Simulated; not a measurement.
# Photoemission of amorphous ZrO2, part 6 of 7

How wide do site differences make the core lines of amorphous ZrO2?

DFT, LDA, plane-wave PAW, scalar-relativistic; PAW set soft_1.

So far. Step 5 (Dynamics at 300 K): Beyond half the shortest lattice vector, 3.9 Å, g(r) counts periodic images.

### Step 7. Valence states

The base run gives the projected DOS, from which the spectra are built.

input.yaml

```yaml
crystal:
  lattice:
    - [7.7870889383, 0.0, 0.0]
    - [0.0, 7.7870889383, 0.0]
    - [0.0, 0.0, 7.7870889383]
  atoms:
    - { symbol: Zr, position: [0.4598886958, 0.6994064219, 0.7857810337] }
    - { symbol: Zr, position: [0.2026741168, -0.0436159957, 0.5532578766] }
    - { symbol: Zr, position: [0.1367779431, 1.32518364, 0.9027810682] }
    - { symbol: Zr, position: [0.677271615, 0.97381928, 0.0375486752] }
    - { symbol: Zr, position: [0.3882103283, 0.2461081607, 0.282941612] }
    - { symbol: Zr, position: [0.0257694568, 0.3309516153, 0.4913133488] }
    - { symbol: Zr, position: [0.5784498018, 0.3307104386, 0.6979084222] }
    - { symbol: Zr, position: [0.9356183234, 0.7111561407, 0.8027339003] }
    - { symbol: Zr, position: [0.6873935411, -0.024413786, 0.5030785268] }
    - { symbol: Zr, position: [0.7694715882, 0.3979353447, 0.073547231] }
    - { symbol: Zr, position: [0.4437610245, 0.649270756, 0.3441615983] }
    - { symbol: Zr, position: [-0.035150902, 0.7223471166, 0.2628093481] }
    - { symbol: O, position: [-0.0941126888, 0.8482004972, 1.0382073879] }
    - { symbol: O, position: [0.7035050972, 0.8692060213, 0.7614592931] }
    - { symbol: O, position: [0.0172491945, 0.490788368, 0.6902510364] }
    - { symbol: O, position: [0.6270628267, 0.2071486939, 0.9200780467] }
    - { symbol: O, position: [0.1246012909, 0.1672186456, 0.6956410468] }
    - { symbol: O, position: [0.5408115974, 0.4542278989, 1.2030870643] }
    - { symbol: O, position: [0.5586046714, 0.5516799155, 0.5586898901] }
    - { symbol: O, position: [0.6224683411, 0.1112790792, 0.2570711325] }
    - { symbol: O, position: [0.2961789545, 0.2099413768, 0.0569924593] }
    - { symbol: O, position: [0.8913080112, 0.4811842996, 0.3155167308] }
    - { symbol: O, position: [0.0052079912, 0.5483579291, 0.0182047097] }
    - { symbol: O, position: [-0.0671696634, 0.2157413732, 1.0251424886] }
    - { symbol: O, position: [0.4566653716, 0.1559257966, 0.5490754348] }
    - { symbol: O, position: [-0.2093628007, 0.212816961, 0.5609316939] }
    - { symbol: O, position: [-0.0543635911, 0.8542892593, 0.5219419769] }
    - { symbol: O, position: [0.7076520094, 0.5397832311, 0.8587998427] }
    - { symbol: O, position: [1.1517811587, 0.1365235787, 1.3682734719] }
    - { symbol: O, position: [0.2107174555, 0.7840359237, 0.3251957415] }
    - { symbol: O, position: [0.3663702368, 0.4592879776, -0.1848809064] }
    - { symbol: O, position: [0.2610269719, 0.4531094204, 0.3898730113] }
    - { symbol: O, position: [0.4883910331, 0.8035634992, 0.0222611057] }
    - { symbol: O, position: [0.4474922219, 0.8434141151, 0.5447491564] }
    - { symbol: O, position: [0.1959421564, 0.7904113321, 0.764435595] }
    - { symbol: O, position: [0.7006544429, 0.796888636, 0.3019954327] }
kpoints:
  mp_grid: { grid: [2, 2, 2] }
scf:
  occupations: { method: fermi_dirac, width: 0.03 }
  n_extra_bands: 26
hamiltonian:
  xc: lda
  pseudopotentials: { kind: paw, paw: { folder: soft_1 }, xc_functional: pbe }
output:
  forces: true
  stress: true
  dos:
    projected:
      site_lists:
        Zr: [0, 1, 2, 3, 4, 5, 6, 7, 8, 9, 10, 11]
        O: [12, 13, 14, 15, 16, 17, 18, 19, 20, 21, 22, 23, 24, 25, 26, 27, 28, 29, 30, 31, 32, 33, 34, 35]
    de: 0.05
    e_range: [-30, 12]
    method: { smearing: { sigma: 0.15, scheme: gaussian } }
  write_density: true
  write_potential: true
  elf: true
  volumetric_format: npy
```

Launch:

```console
$ dft run input.yaml --threads 8 --pin off --max-ram 23552MiB --backend cpu --events-out ev --progress --plain --runs-dir out
```

Numbers of over 12 decimals in the logs are rounded to 6 here.

What it wrote:

```text
[...]
Crystal: 36 atoms, lattice volume = 472.199 Å³
Basis set: ecut = 420 eV, 9171 PW (Γ)
Bands: 170, of which v1, the nominal top of the filled ones, is band 144 counted from 1 (143 counted from 0)
Symmetry: 1 space group operations
[...]
k-points: 8
[...]
SCF iter   1: F=—  HF=-62320.843230 eV  |F-HF|=—  |Δ(HF+E_count)|=         —  Δρ=5.24e-2  dr2=1.48e1  ethr=3.10e-3  ⟨swp⟩=5.4  Hψ=4726  notcnv=0  defer=1
[...]
SCF iter  12: F=-62316.757270 eV  HF=-62316.757270 eV  |F-HF|=5.28e-9  |Δ(HF+E_count)|=   1.36e-7  Δρ=2.54e-6  dr2=3.55e-8  ethr=3.47e-11  ⟨swp⟩=18.2  Hψ=11859  notcnv=0
SCF 1 converged in 12 iterations: F = -62316.757270 eV  dr2 = 3.55e-8
[...]
SCF converged after 12 iterations
Free energy (F): -62316.757270 eV
[...]
Internal energy: -62316.757270 eV  (E = F + TS)
E sigma→0 (E₀):  -62316.757270 eV
Fermi energy:    10.227260 eV
[...]
--- Forces (eV/Å), atoms counted from 1 ---
  atom   1  Zr     0.00049263    -0.00308240    -0.00815499
  atom   2  Zr    -0.00112404     0.01093187     0.01191821
  atom   3  Zr    -0.00290632    -0.01073055    -0.00838660
  atom   4  Zr    -0.00605746     0.00604200     0.00009563
  atom   5  Zr    -0.01237093     0.00666332    -0.01250935
  atom   6  Zr     0.00461322    -0.01149552    -0.00149024
  atom   7  Zr     0.00508537    -0.01437272    -0.00106093
  atom   8  Zr     0.01187121     0.00204618    -0.00027909
  atom   9  Zr     0.00252260     0.01301497     0.01014705
  atom  10  Zr     0.01711424     0.00161582     0.00493839
  atom  11  Zr    -0.00995520    -0.00520605    -0.00294216
  atom  12  Zr     0.00215674    -0.01992734    -0.00184989
  atom  13  O      0.00126004     0.00503404    -0.00049625
  atom  14  O      0.00028353    -0.00144046     0.00308344
  atom  15  O     -0.00422414     0.00107594     0.00756387
  atom  16  O     -0.00028287    -0.00364989    -0.00505340
  atom  17  O     -0.00144124    -0.00212791    -0.00111021
  atom  18  O     -0.00230423     0.00132682     0.01215736
  atom  19  O     -0.00062481     0.00098402    -0.00532735
  atom  20  O      0.00066168    -0.00491726     0.00008341
  atom  21  O      0.00270791    -0.00535024     0.00802227
  atom  22  O     -0.00204454     0.01129377    -0.00977060
  atom  23  O     -0.01064333     0.00832452     0.00497895
  atom  24  O      0.00251631     0.00628360    -0.00076270
  atom  25  O     -0.00314471    -0.00134972     0.00121290
  atom  26  O     -0.00016263    -0.00170512     0.00581100
  atom  27  O     -0.00189196    -0.00142173     0.00151281
  atom  28  O      0.00134070     0.00506844    -0.00002666
  atom  29  O     -0.00184423     0.00306836    -0.00419204
  atom  30  O      0.00368238     0.00467885    -0.00134102
  atom  31  O     -0.00565586     0.00225517    -0.00552399
  atom  32  O      0.01068491    -0.00045708     0.00408188
  atom  33  O     -0.00324692     0.00271982     0.00371813
  atom  34  O      0.00493491    -0.00131740    -0.00207502
  atom  35  O     -0.00021934    -0.00207958    -0.00126152
  atom  36  O     -0.00176225    -0.00180987    -0.00568504
  max |Σ_I F_I| component: 2.63e-5 eV/Å
--- Stress (GPa, compression-positive) ---
       -9.546857      -1.608983       1.016380
       -1.608983      -4.829303       0.847022
        1.016380       0.847022      -7.444092
  P = ⅓ Tr σ = -7.2734 GPa (-72.734 kbar)
--- Band table (eV; the first three rows and the last of 8) ---
  k-point 0: bands = [... 140 lower, 7.9059, 7.9469, 8.2190, 8.4565, 12.0193, 12.0729, 12.1871, 12.3325, ... 22 higher]
  k-point 1: bands = [... 140 lower, 7.9004, 7.9806, 8.1627, 8.5440, 11.9160, 12.1193, 12.2314, 12.3028, ... 22 higher]
  k-point 2: bands = [... 140 lower, 7.8651, 7.9351, 8.1525, 8.4499, 11.9831, 12.0344, 12.2350, 12.3066, ... 22 higher]
  k-point 7: bands = [... 140 lower, 7.8289, 7.9244, 8.0341, 8.2253, 11.9611, 12.1494, 12.2408, 12.3238, ... 22 higher]
```

Elapsed: 10 s, on 8 threads of Intel Xeon 6975P-C (Granite Rapids), shared host; peak memory 2.9 GiB.

A gap read on the k-mesh alone can miss the band edges.

This step gave:

```
pressure                                       : -7.273 GPa
gap on the k-mesh                              : 3.372 eV
zero of energy                                 : valence-band maximum
share of occupied states in no projected shell : 0.0043 of the occupied states in the window
```

The DOS has structure finer than the step of the table below, so its rows give means over 1 eV, whole bins alone (the curve runs from -28.3 to 5.01 eV). Peaks (eV: height): total -25.8: 72.3, -16.1: 37.6, -1.6: 37.8; O 2p -1.3: 33.4; Zr 4d -16.2: 4.60, -4.2: 8.06; Zr 5s -26.1: 0.381, -16.5: 1.83, -4.4: 0.796; Zr 5p -15.5: 1.96, -14.9: 0.919, -1.9: 0.435.

DOS against E, zero at the valence-band maximum; means over each step; values in states/eV/cell:

```csv
E (eV),total,O 2p,Zr 4d,Zr 5s,Zr 5p,O 2s,Zr 4p
-27,1.61,0.0308,0.0118,0.00991,0,0.102,1.46
-26,56.4,1.33,0.277,0.262,0,1.65,52.9
-25,14.0,0.376,0.0383,0.0300,0,0.122,13.4
-24,0,0,0,0,0,0,0
-23,0,0,0,0,0,0,0
-22,0,0,0,0,0,0,0
-21,0,0,0,0,0,0,0
-20,0,0,0,0,0,0,0
-19,0,0,0,0,0,0,0
-18,0.0863,2.6e-4,0.00276,0.0233,0.00168,0.0581,0
-17,7.07,0.0314,0.536,1.08,0.255,5.15,0
-16,31.4,0.0799,3.37,1.21,1.42,25.2,0
-15,9.49,0.0213,0.699,0.198,0.698,7.85,0
-14,0.00147,0,1.3e-4,3.6e-5,1.1e-4,0.00119,0
-13,0,0,0,0,0,0,0
-12,0,0,0,0,0,0,0
-11,0,0,0,0,0,0,0
-10,0,0,0,0,0,0,0
-9,0,0,0,0,0,0,0
-8,0,0,0,0,0,0,0
-7,0,0,0,0,0,0,0
-6,0,0,0,1.9e-6,0,0,0
-5,11.9,8.09,3.14,0.416,0.104,0.0665,0
-4,30.3,21.3,7.64,0.640,0.352,0.191,0
-3,31.0,24.0,5.53,0.624,0.384,0.301,0
-2,33.7,28.6,3.61,0.393,0.409,0.311,0
-1,33.0,30.1,1.82,0.151,0.310,0.174,0
0,4.20,3.93,0.191,0.00830,0.0169,0.0153,0
1,0,0,0,0,0,0,0
2,0,0,0,0,0,0,0
3,2.01,0.226,1.70,0.0266,0.00222,0.0178,0
4,21.5,2.48,17.9,0.358,0.0243,0.286,0
```

Simulated valence spectra by photon energy, shown to 13 eV, since a deeper line would dwarf them at some energies; the 100 % can be that line's tail at the edge; this run's widths, added to any smearing of the DOS itself: Gaussian 0.3 eV, Lorentzian 0.1 eV. Table of intensity by binding energy, zero at the valence-band maximum; values in % of the maximum within 13 eV:

```csv
binding energy (eV),21.2 eV,60 eV,1486.7 eV,5414.7 eV
-1,0.833,0.820,0.670,0.839
0,10.3,10.8,5.45,4.45
1,91.3,95.4,48.8,41.3
2,91.8,87.6,67.3,67.8
3,87.8,73.8,82.3,87.9
4,92.5,67.4,100.0,98.9
5,38.3,27.6,43.0,48.8
6,1.17,0.911,1.47,1.97
7,0.491,0.408,0.806,1.33
8,0.286,0.252,0.663,1.27
9,0.190,0.182,0.660,1.38
10,0.136,0.147,0.743,1.63
11,0.103,0.135,0.929,2.08
12,-,0.144,1.30,2.91
```

Maxima picked by a test of local sharpness, so broad peaks and shoulders can be missing; peaks within 0.45 eV of a curve's cut are left out. Valence peaks, by row:

```csv
photon energy (eV),binding energy (eV),height (% of the maximum within 13 eV),main shell,its share (%)
21.2,3.417,94.99,O 2p,66.42
21.2,1.567,100,O 2p,85.46
60,25.82,47.46,Zr 4p,84.76
60,16.07,45.72,O 2s,96.26
60,3.367,75.29,O 2p,96.45
60,1.417,100,O 2p,98.65
1487,25.82,2943,Zr 4p,98.83
1487,16.07,611.2,O 2s,92.27
1487,3.967,100,Zr 4d,74.45
1487,1.817,68.1,Zr 4d,49.59
5415,25.82,9336,Zr 4p,99.24
5415,16.07,1238,O 2s,93.48
5415,4.267,100,Zr 4d,60.7
5415,3.417,97.76,Zr 4d,54.67
```

Shapes are the site's partial DOS without matrix elements, which overweights lines from ligand s bands. Intensity against emission energy less the core level's binding energy, zero at the valence-band maximum; read off at these points; values in % of the unpolarised maximum:

```csv
emission energy less the core level's binding energy (eV),Zr L-beta2,O K,"O K, E along x","O K, E along y","O K, E along z"
-28.0,0.726,0.0447,0.0437,0.0457,0.0446
-27.0,1.57,0.218,0.212,0.221,0.221
-26.0,2.84,4.10,3.93,4.43,3.94
-25.0,1.83,1.06,1.19,0.846,1.13
-24.0,1.10,0.0712,0.0711,0.0711,0.0713
-23.0,1.01,0.0411,0.0408,0.0416,0.0410
-22.0,1.14,0.0347,0.0344,0.0350,0.0346
-21.0,1.44,0.0338,0.0337,0.0341,0.0338
-20.0,2.03,0.0354,0.0353,0.0356,0.0354
-19.0,3.30,0.0389,0.0387,0.0391,0.0388
-18.0,6.84,0.0467,0.0459,0.0475,0.0466
-17.0,18.3,0.143,0.135,0.159,0.134
-16.0,31.8,0.295,0.275,0.309,0.301
-15.0,18.5,0.133,0.149,0.127,0.123
-14.0,7.49,0.0768,0.0772,0.0768,0.0766
-13.0,4.12,0.0893,0.0895,0.0892,0.0892
-12.0,3.19,0.109,0.109,0.109,0.109
-11.0,3.08,0.138,0.138,0.137,0.137
-10.0,3.48,0.180,0.181,0.180,0.180
-9.0,4.44,0.248,0.249,0.247,0.248
-8.0,6.41,0.368,0.370,0.366,0.368
-7.0,10.8,0.621,0.626,0.615,0.622
-6.0,23.2,1.47,1.49,1.44,1.47
-5.0,61.6,27.0,28.1,26.3,26.6
-4.0,98.7,66.2,68.7,64.6,65.3
-3.8,100.0,68.8,72.7,67.2,66.7
-3.0,89.5,74.5,73.5,78.3,71.7
-2.0,65.2,88.7,88.9,90.7,86.5
-1.6,55.2,98.7,96.0,99.8,100
-1.4,50.0,100.0,94.9,101,104
-1.0,39.5,93.8,86.7,96.2,98.4
0.0,18.1,14.1,18.5,9.82,14.0
1.0,8.58,1.34,1.41,1.26,1.35
```

Shapes are the site's partial DOS without matrix elements, which overweights lines from ligand s bands. Emission peaks, by row:

```csv
line,energy (eV),height (%)
Zr L-beta2,-16.02,31.83
Zr L-beta2,-3.767,100
O K,-1.417,100
"O K, E along x",-3.467,75.42
"O K, E along x",-1.567,96.11
"O K, E along y",-25.77,5.236
"O K, E along y",-1.367,101.4
"O K, E along z",-1.317,104.2
```

ELF in the ab plane at fractional z = 0.038, with atoms of Zr and O within 0.2 Å of it. It is the smooth field of the valence electrons, not physical close to the nuclei.

Values, 12 rows by 16 columns, each cell a mean:
```
0.43 0.11 0.01 0.00 0.01 0.06 0.28 0.46 0.29 0.56 0.58 0.56 0.56 0.42 0.72 0.68
0.71 0.26 0.02 0.00 0.02 0.30 0.71 0.77 0.73 0.49 0.43 0.46 0.33 0.73 0.56 0.74
0.45 0.12 0.01 0.01 0.03 0.37 0.77 0.71 0.68 0.73 0.26 0.06 0.31 0.71 0.73 0.71
0.26 0.23 0.08 0.01 0.01 0.18 0.52 0.69 0.66 0.42 0.11 0.03 0.08 0.21 0.24 0.21
0.76 0.75 0.43 0.07 0.01 0.02 0.06 0.10 0.08 0.04 0.05 0.08 0.06 0.10 0.46 0.72
0.63 0.80 0.51 0.10 0.02 0.02 0.02 0.04 0.09 0.07 0.07 0.20 0.28 0.20 0.53 0.74
0.62 0.45 0.16 0.04 0.03 0.03 0.02 0.07 0.17 0.11 0.21 0.68 0.67 0.68 0.30 0.51
0.16 0.12 0.21 0.14 0.29 0.32 0.12 0.03 0.06 0.06 0.25 0.73 0.66 0.68 0.27 0.26
0.60 0.18 0.18 0.45 0.73 0.76 0.61 0.11 0.09 0.32 0.32 0.27 0.32 0.42 0.68 0.73
0.77 0.26 0.21 0.73 0.67 0.70 0.74 0.17 0.15 0.48 0.54 0.29 0.15 0.65 0.71 0.65
0.53 0.14 0.15 0.59 0.75 0.72 0.49 0.08 0.07 0.18 0.27 0.26 0.13 0.33 0.66 0.69
0.05 0.01 0.02 0.14 0.23 0.17 0.06 0.03 0.08 0.58 0.68 0.69 0.63 0.12 0.12 0.10
```
Columns run along a (7.8 Å), rows up along b (7.8 Å). Atoms in or near the plane, at fractional coordinates: Zr at (0.68, 0.97), O at (0.91, 0.85), O at (0.30, 0.21), O at (0.01, 0.55), O at (0.93, 0.22), O at (0.49, 0.80).

Valence density in the ab plane at fractional z = 0.038, with atoms of Zr and O within 0.2 Å of it. It is the smooth field of the valence electrons, not physical close to the nuclei.

Ten even steps from '0' (0.0 e/Å³) to '9' (6.9 e/Å³), each cell a mean:
```
0000000000001455510000
0000000000001245311231
0000000001231122102784
0000000002773000002794
0000000003883000001331
0000000001331000000000
0000000000000000000000
1000000000000000000000
5200000000000000000013
9510000000000000000016
7310000000000000110014
2100000000000001332101
0000000000000003554100
0000000000000003554100
0000000000000001332110
1000012200000000111233
2000147620000000001487
2000148720000000001487
0000013210000000000132
0000000000000000000000
0000000000000133200000
0000000000000355410000
```
Columns run along a (7.8 Å), rows up along b (7.8 Å). Atoms in or near the plane, at fractional coordinates: Zr at (0.68, 0.97), O at (0.91, 0.85), O at (0.30, 0.21), O at (0.01, 0.55), O at (0.93, 0.22), O at (0.49, 0.80).

Electrostatic potential energy in the ab plane at fractional z = 0.038, with atoms of Zr and O within 0.2 Å of it. With pseudopotentials it is smooth inside the atoms' cores, unlike the true potential.

Values in eV, 12 rows by 16 columns, each cell a mean:
```
 15  16  16  16  16  16  16  13   6 -23 -42 -42 -26   2   1   8
 11  15  16  16  16  16  11 -13 -16  -3 -14 -15  -1 -11 -33 -23
 12  14  15  15  16  15   6 -26 -27   3  11  10  11   4 -13  -5
 12  14  15  15  15  15  14   9   8  14  14  14  13  13  12  12
-14   5  15  15  15  14  14  15  15  15  14  12  11  11  11  -5
-30  -5  13  14  14  15  15  15  15  13   9   1  -5   0   5 -20
  3   8   9  10  12  14  15  16  15  11  -1 -31 -40 -32  -2   6
  9   4   0   5  11  14  15  15  15  11  -3 -34 -42 -35  -3  10
  4   5   2   3 -10  -6  12  15  15  13   8  -2 -10  -4 -13 -15
  0  12  11   1 -27 -25   6  15  15  13  11  10  10   6 -25 -29
 15  16  15  14   6   7  14  14  12   6  -2  -2   6  11   8   7
 16  16  16  16  16  16  15  13   7 -17 -38 -39 -19   6  14  16
```
Columns run along a (7.8 Å; values clipped at the 3rd and 97th percentile), rows up along b (7.8 Å). Atoms in or near the plane, at fractional coordinates: Zr at (0.68, 0.97), O at (0.91, 0.85), O at (0.30, 0.21), O at (0.01, 0.55), O at (0.93, 0.22), O at (0.49, 0.80).

The spectra weight each projected shell by its atomic cross section (Dirac–Hartree–Slater) and angular factor, for linear light with the analyser at 30° from the polarisation. Broadening, on top of any smearing of the DOS itself: a Gaussian of 0.3 eV and a Lorentzian of 0.1 eV plus 0 times the binding energy (full widths), Fermi edge at 77 K. Curves are cut 10 eV under the photon energy, above any shell that the free atom's threshold puts out of reach, or at the lower edge of the window: 11.2 eV at 21.2 eV, 28.3 eV at 60 eV, 28.3 eV at 1486.7 eV and 28.3 eV at 5414.7 eV. Dipole terms alone, which is rough above 3 keV; no background, satellites or final-state effects.

How the area divides among the shells (%):

```csv
shell,21.2 eV,60 eV,1486.7 eV,5414.7 eV
O 2s,0.0,14.1,19.3,14.2
O 2p,74.7,74.7,2.2,0.4
Zr 4p,0.0,9.3,72.0,82.3
Zr 4d,25.2,1.8,5.8,1.7
```

Cross sections used, in Mb an electron:

```csv
shell,21.2 eV,60 eV,1486.7 eV,5414.7 eV
O 2s,-,0.41,9.4e-4,2.4e-5
O 2p,2.7,0.89,6.3e-5,4.6e-7
Zr 4p,-,0.21,0.0024,1.1e-4
Zr 4d,5.5,0.081,5.6e-4,6.9e-6
```

The largest force component on a free atom is 0.020 eV/Å, so the atoms are at rest for these settings too.

(Continued in part 7 of 7.)

[Logs are printed without paths, hosts, clocks, repeated set-up lines and the standing remarks that a program may print on its own settings, such as how far it seeks lower states.]

[Hosts, paths, dates, database ids (printed as entryN), source tags and the programs' standing remarks are cut or masked in the printed files.]

[Maps of the electrostatic potential energy from the program leave out the sawtooth potential of an applied field or a dipole correction, so their vacuum need not be flat; work functions include it.]
